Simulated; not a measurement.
# Converging the field response of a MgF2 (110) film, part 3 of 3

Which settings does the induced dipole of a MgF2 (110) film need, and which can be cut?

Plane-wave DFT, PBE, built-in PAW (the session's first sound run).

So far, equivalent conductor thickness p/(ε₀AE) (Å): step 2 (run, setting first choice) 5.25; step 15 (single point, box 27.1 Å (run 8)) 5.25; step 16 (run, box 27.1 Å (run 3)) 5.24; step 17 (single point, box 27.1 Å (run 9)) 5.25; step 18 (run, box 27.1 Å (run 4)) 5.25.

**19. Run, box 27.1 Å (run 5)**

This step: plane-wave DFT, LDA, built-in PAW.

Contents of input.yaml:

```yaml
crystal:
  lattice:
    - [3.052, 0.0, 0.0]
    - [0.0, 6.54073773, 0.0]
    - [0.0, 0.0, 27.11778839]
  atoms:
    - { symbol: F, position: [0.0, 0.5, 0.331885472] }
    - { symbol: Mg, position: [0.0, 0.0, 0.3794013429] }
    - { symbol: Mg, position: [0.5, 0.5, 0.3794013429] }
    - { symbol: F, position: [0.5, 0.803, 0.3794013429] }
    - { symbol: F, position: [0.5, 0.197, 0.3794013429] }
    - { symbol: F, position: [0.0, 0.5, 0.4269172138] }
    - { symbol: F, position: [0.0, 0.0, 0.4524841291] }
    - { symbol: Mg, position: [0.0, 0.5, 0.5] }
    - { symbol: Mg, position: [0.5, 0.0, 0.5] }
    - { symbol: F, position: [0.5, 0.303, 0.5] }
    - { symbol: F, position: [0.5, 0.697, 0.5] }
    - { symbol: F, position: [0.0, 0.0, 0.5475158709] }
    - { symbol: F, position: [0.0, 0.5, 0.5730827862] }
    - { symbol: Mg, position: [0.0, 0.0, 0.6205986571] }
    - { symbol: Mg, position: [0.5, 0.5, 0.6205986571] }
    - { symbol: F, position: [0.5, 0.803, 0.6205986571] }
    - { symbol: F, position: [0.5, 0.197, 0.6205986571] }
    - { symbol: F, position: [0.0, 0.5, 0.668114528] }
kpoints:
  mp_grid: { grid: [8, 4, 1] }
hamiltonian:
  xc: lda
scf:
  occupations: { method: fixed }
  convergence: { dr2_threshold: 1.0e-10 }
efield:
  axis: 3
  dipole_correction: true
  ramp_position: 0.97
  ramp_width: 0.06
  amplitude: 0.1
output:
  write_potential: true
  write_density: true
  volumetric_format: npy
```

Command:

```console
dft run input.yaml --threads 4 --pin off --max-ram 6144MiB --backend cpu --events-out ev --progress --plain --runs-dir out
```

Numbers of over 12 decimals in the logs are rounded to 6 here.

Log:

```text
[...]
Crystal: 18 atoms, lattice volume = 541.334 Å³
Basis set: ecut = 420 eV, 10485 PW (Γ)
Bands: 90, of which v1, the nominal top of the filled ones, is band 72 counted from 1 (71 counted from 0)
Symmetry: 4 space group operations
k-points: 15 of 32
[...]
k-point 0: bands = [... 68 lower, -4.5222, -4.3662, -4.1854, -4.0884, 0.6516, 1.1144, 2.4833, 3.7336, ... 14 higher]
  k-point 1: bands = [... 68 lower, -4.5539, -4.3545, -4.1850, -4.1197, 0.8977, 1.3378, 2.6531, 3.8222, ... 14 higher]
  k-point 2: bands = [... 68 lower, -4.5863, -4.3413, -4.1848, -4.1523, 1.2010, 1.6366, 2.9051, 3.2804, ... 14 higher]
  k-point 14: bands = [... 68 lower, -4.6613, -4.4425, -4.2258, -4.0004, 3.8915, 4.3373, 5.4918, 5.9212, ... 14 higher]
[key lines of the parts left out:]
SCF converged after 12 iterations
Free energy (F): -20963.365868 eV
Fermi energy:    -3.988245 eV
Dipole field:    D = 0.019589 V/Å  (p = 0.058604 e·Å, saw-weighted, corrected)
```

The job ended after 17 s (4 threads of Intel Xeon Platinum 8488C (Sapphire Rapids), shared host; peak memory 1.6 GiB).

The dipole corresponds to a conductor 5.312 Å thick, +1.23 % from the first choice, at 0.99 times its CPU time.

**20. Run, box 27.1 Å (run 6)**

This step: plane-wave DFT, r2SCAN, built-in PAW.

input.yaml, as its differences from that of step 19:

```diff
@@ -27,3 +27,3 @@
 hamiltonian:
-  xc: lda
+  xc: r2scan
 scf:
```

Log:

```text
[...]
Crystal: 18 atoms, lattice volume = 541.334 Å³
Basis set: ecut = 500 eV, 13811 PW (Γ), exchange–correlation on 96×192×800 points (64 copies of the dense FFT grid, shifted against one another)
Bands: 90, of which v1, the nominal top of the filled ones, is band 72 counted from 1 (71 counted from 0)
Symmetry: 4 space group operations
k-points: 15 of 32
[...]
k-point 0: bands = [... 68 lower, -4.6348, -4.4437, -4.2641, -4.1757, 1.4849, 1.9658, 3.3733, 3.9174, ... 14 higher]
  k-point 1: bands = [... 68 lower, -4.6617, -4.4339, -4.2637, -4.2022, 1.7019, 2.1765, 3.5728, 4.1086, ... 14 higher]
  k-point 2: bands = [... 68 lower, -4.6893, -4.4228, -4.2634, -4.2296, 1.9652, 2.4475, 3.8974, 4.2334, ... 14 higher]
  k-point 14: bands = [... 68 lower, -4.7732, -4.5559, -4.3131, -4.0894, 4.7858, 5.2719, 6.3585, 6.8480, ... 14 higher]
[key lines of the parts left out:]
SCF converged after 11 iterations
Free energy (F): -21307.300054 eV
Fermi energy:    -4.079045 eV
Dipole field:    D = 0.018610 V/Å  (p = 0.055673 e·Å, saw-weighted, corrected)
```

Wall time 32 s (4 threads); peak memory 2.6 GiB.

The dipole corresponds to a conductor 5.047 Å thick, -3.83 % from the first choice, at 1.9 times its CPU time.

**21. Run, box 27.1 Å (run 7)**

This step: plane-wave DFT, PBE, norm-conserving.

input.yaml, as its differences from that of step 20:

```diff
@@ -27,3 +27,4 @@
 hamiltonian:
-  xc: r2scan
+  xc: pbe
+  pseudopotentials: { kind: nc }
 scf:
```

Log:

```text
[...]
Crystal: 18 atoms, lattice volume = 541.334 Å³
Basis set: ecut = 1320 eV, 58821 PW (Γ)
Bands: 90, of which v1, the nominal top of the filled ones, is band 72 counted from 1 (71 counted from 0)
Symmetry: 4 space group operations
k-points: 15 of 32
[...]
k-point 0: bands = [... 68 lower, -4.1524, -3.9870, -3.8072, -3.7111, 1.0891, 1.5490, 2.9988, 3.8195, ... 14 higher]
  k-point 1: bands = [... 68 lower, -4.1820, -3.9761, -3.8068, -3.7405, 1.3115, 1.7619, 3.1963, 3.9709, ... 14 higher]
  k-point 2: bands = [... 68 lower, -4.2123, -3.9638, -3.8064, -3.7707, 1.5811, 2.0347, 3.4897, 3.8500, ... 14 higher]
  k-point 14: bands = [... 68 lower, -4.2898, -4.0718, -3.8469, -3.6227, 4.3153, 4.7684, 5.8878, 6.3504, ... 14 higher]
[key lines of the parts left out:]
SCF converged after 13 iterations
Free energy (F): -17928.670487 eV
Fermi energy:    -3.611421 eV
Dipole field:    D = 0.019367 V/Å  (p = 0.057938 e·Å, saw-weighted, corrected)
```

Wall time 84 s (4 threads); peak memory 5.5 GiB.

The dipole corresponds to a conductor 5.252 Å thick, +0.08 % from the first choice, at 5.0 times its CPU time.

**22. Single point, box 27.1 Å (run 10)**

This step: plane-wave DFT, PBE, JTH PAW.

input.yaml, as its differences from that of step 21:

```diff
@@ -28,3 +28,3 @@
   xc: pbe
-  pseudopotentials: { kind: nc }
+  pseudopotentials: { kind: paw, source: jth }
 scf:
```

Log:

```text
[...]
k-point 0: bands = [... 68 lower, -3.9595, -3.7878, -3.6039, -3.5140, 1.2791, 1.7421, 3.1954, 4.0140, ... 14 higher]
  k-point 1: bands = [... 68 lower, -3.9891, -3.7769, -3.6035, -3.5433, 1.5012, 1.9552, 3.3931, 4.1659, ... 14 higher]
  k-point 2: bands = [... 68 lower, -4.0192, -3.7645, -3.6031, -3.5735, 1.7701, 2.2280, 3.6847, 4.0516, ... 14 higher]
  k-point 14: bands = [... 68 lower, -4.0941, -3.8785, -3.6469, -3.4252, 4.5036, 4.9615, 6.0783, 6.5449, ... 14 higher]
[key lines of the parts left out:]
SCF converged after 12 iterations
Free energy (F): -21271.313672 eV
Fermi energy:    -3.413916 eV
Dipole field:    D = 0.019211 V/Å  (p = 0.057473 e·Å, saw-weighted, corrected)
```

It took 2.3 min on 4 threads; peak memory 4.8 GiB; 8.6 min of CPU time.

The dipole corresponds to a conductor 5.210 Å thick, -0.72 % from the first choice, at 7.7 times its CPU time.

**23. Side by side**

Times are for 4 threads of Intel Xeon Platinum 8488C (Sapphire Rapids), shared host. The series side by side:

```
no.                         setting  equivalent conductor thickness p/(ε₀AE) (Å)     time  memory (GiB)
  1                    first choice                                        5.248     17 s           1.6
  2                   cutoff 250 eV                                        5.181    7.5 s          0.88
  3                   cutoff 330 eV                                        5.236     11 s           1.2
  4                   cutoff 600 eV                                        5.249     28 s           2.4
  5                        mesh 1x1                                        5.640    1.4 s          0.53
  6                        mesh 2x1                                        5.292      2 s          0.77
  7                        mesh 4x2                                        5.248    5.7 s           1.1
  8                       mesh 16x8                                        5.248     54 s           2.8
  9                     vacuum 10 Å                                        5.248     13 s           1.2
 10                     vacuum 14 Å                                        5.248     18 s           1.4
 11                     vacuum 26 Å                                        5.247     23 s           2.0
 12                 field 0.005 V/Å                                        5.248     22 s           1.6
 13                  field 0.03 V/Å                                        5.248     19 s           1.6
 14                   field 0.3 V/Å                                        5.249     18 s           1.6
 15          SCF threshold 1e-04 eV                                        5.236     15 s           1.6
 16          SCF threshold 1e-06 eV                                        5.248     16 s           1.6
 17          SCF threshold 1e-08 eV                                        5.248     16 s           1.6
 18        LDA, built-in PAW (420 eV)                                        5.312     17 s           1.6
 19     r2SCAN, built-in PAW (500 eV)                                        5.047     32 s           2.6
 20  PBE, norm-conserving (1320 eV)                                        5.252     84 s           5.5
 21          PBE, JTH PAW (1500 eV)                                        5.210  2.3 min           4.8
```

**24. Results**

| Property | Result |
| --- | --- |
| equivalent conductor thickness, first choice | 5.248 Å |
| equivalent conductor thickness, cutoff 250 eV | 5.181 Å |
| equivalent conductor thickness, cutoff 600 eV | 5.249 Å |
| equivalent conductor thickness, mesh 1x1 | 5.640 Å |
| equivalent conductor thickness, vacuum 26 Å | 5.247 Å |
| equivalent conductor thickness, LDA, built-in PAW (420 eV) | 5.312 Å |
| equivalent conductor thickness, r2SCAN, built-in PAW (500 eV) | 5.047 Å |

**Reading.** The first choice gives 5.25 Å. Numerical settings off by more than 1 % against it: cutoff 250 eV (-1.3 %) and mesh 1x1 (+7.5 %). The cheapest single change that stays within 0.5 % is mesh 4x2, at 32 % of the CPU time. Functionals and files move it by +1.2 % (LDA, built-in PAW (420 eV)), -3.8 % (r2SCAN, built-in PAW (500 eV)), +0.1 % (PBE, norm-conserving (1320 eV)) and -0.7 % (PBE, JTH PAW (1500 eV)). The film is symmetric and its atoms are held, so the dipole is the electronic response to the field alone. Times of a few seconds on a shared host rank the settings only roughly. In 1 run of the series (cutoff 250 eV) the program warns that electrons reach the sawtooth's ramp, which makes dipole and work function less sure.

[Logs are printed without paths, hosts, clocks, repeated set-up lines and the standing remarks that a program may print on its own settings, such as how far it seeks lower states.]

[Hosts, paths, dates, database ids (printed as entryN), source tags and the programs' standing remarks are cut or masked in the printed files.]

[Maps of the electrostatic potential energy from the program leave out the sawtooth potential of an applied field or a dipole correction, so their vacuum need not be flat; planar profiles and work functions include it.]
